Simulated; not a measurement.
Entries from a set of simulations; values are calculated unless marked as measured.

1T-CoBrI monolayer in a perpendicular field. The cell holds 3 atoms: 1 I, 1 Co and 1 Br. Cell: a = 3.712 Å, b = 3.712 Å, c = 20.813 Å, α = 90.0°, β = 90.0°, γ = 120.0°. Vacuum lies along c. The calculation used plane-wave DFT, PBE-D3(BJ), built-in PAW (and 1 further level or step), with cutoff 420 eV, 18×18×1 k-mesh, smearing width 0.02585 eV, collinear spin, 1 layers, stack 1T-CoBrI monolayer, starting moments -0.01 0.94 0.03 μB in one of its runs. The gap without field is none. The work function, upper face is 5.20 eV and the step between the vacuum levels is 0.765 eV. The equivalent conductor thickness, atoms held is 4.98 Å. It took 4 runs, 3.1 min in all on 4 threads of Arm Neoverse V1, shared host (the runs of this entry). The induced dipole equals that of a perfect conductor 4.98 Å thick, while the outer atoms lie 2.81 Å apart. The two faces differ: the vacuum level above lies 0.77 eV higher than the one below. The run is spin-polarised, with a total moment of 1.00 μB a cell (absolute 1.10). The program's warnings: xc potential rough in thin density. There is no gap over 0.03 eV, with or without the field. For an open d or f shell that can be the fault of a semilocal functional without a Hubbard term. Spin-orbit coupling is left out, which matters for the bands of elements this heavy.

```xyz
3
Lattice="3.7115 0.0000 0.0000 -1.8558 3.2143 0.0000 0.0000 0.0000 20.8133" Properties=species:S:1:pos:R:3
I     1.8558    1.0714    9.0000
Co    0.0000    0.0000   10.4732
Br    0.0000    2.1428   11.8133
```

[Logs are printed without paths, hosts, clocks, repeated set-up lines and the standing remarks that a program may print on its own settings, such as how far it seeks lower states.]

[Hosts, paths, dates, database ids (printed as entryN), source tags and the programs' standing remarks are cut or masked in the printed files.]

[Maps of the electrostatic potential energy from the program leave out the sawtooth potential of an applied field or a dipole correction, so their vacuum need not be flat; planar profiles and work functions include it.]
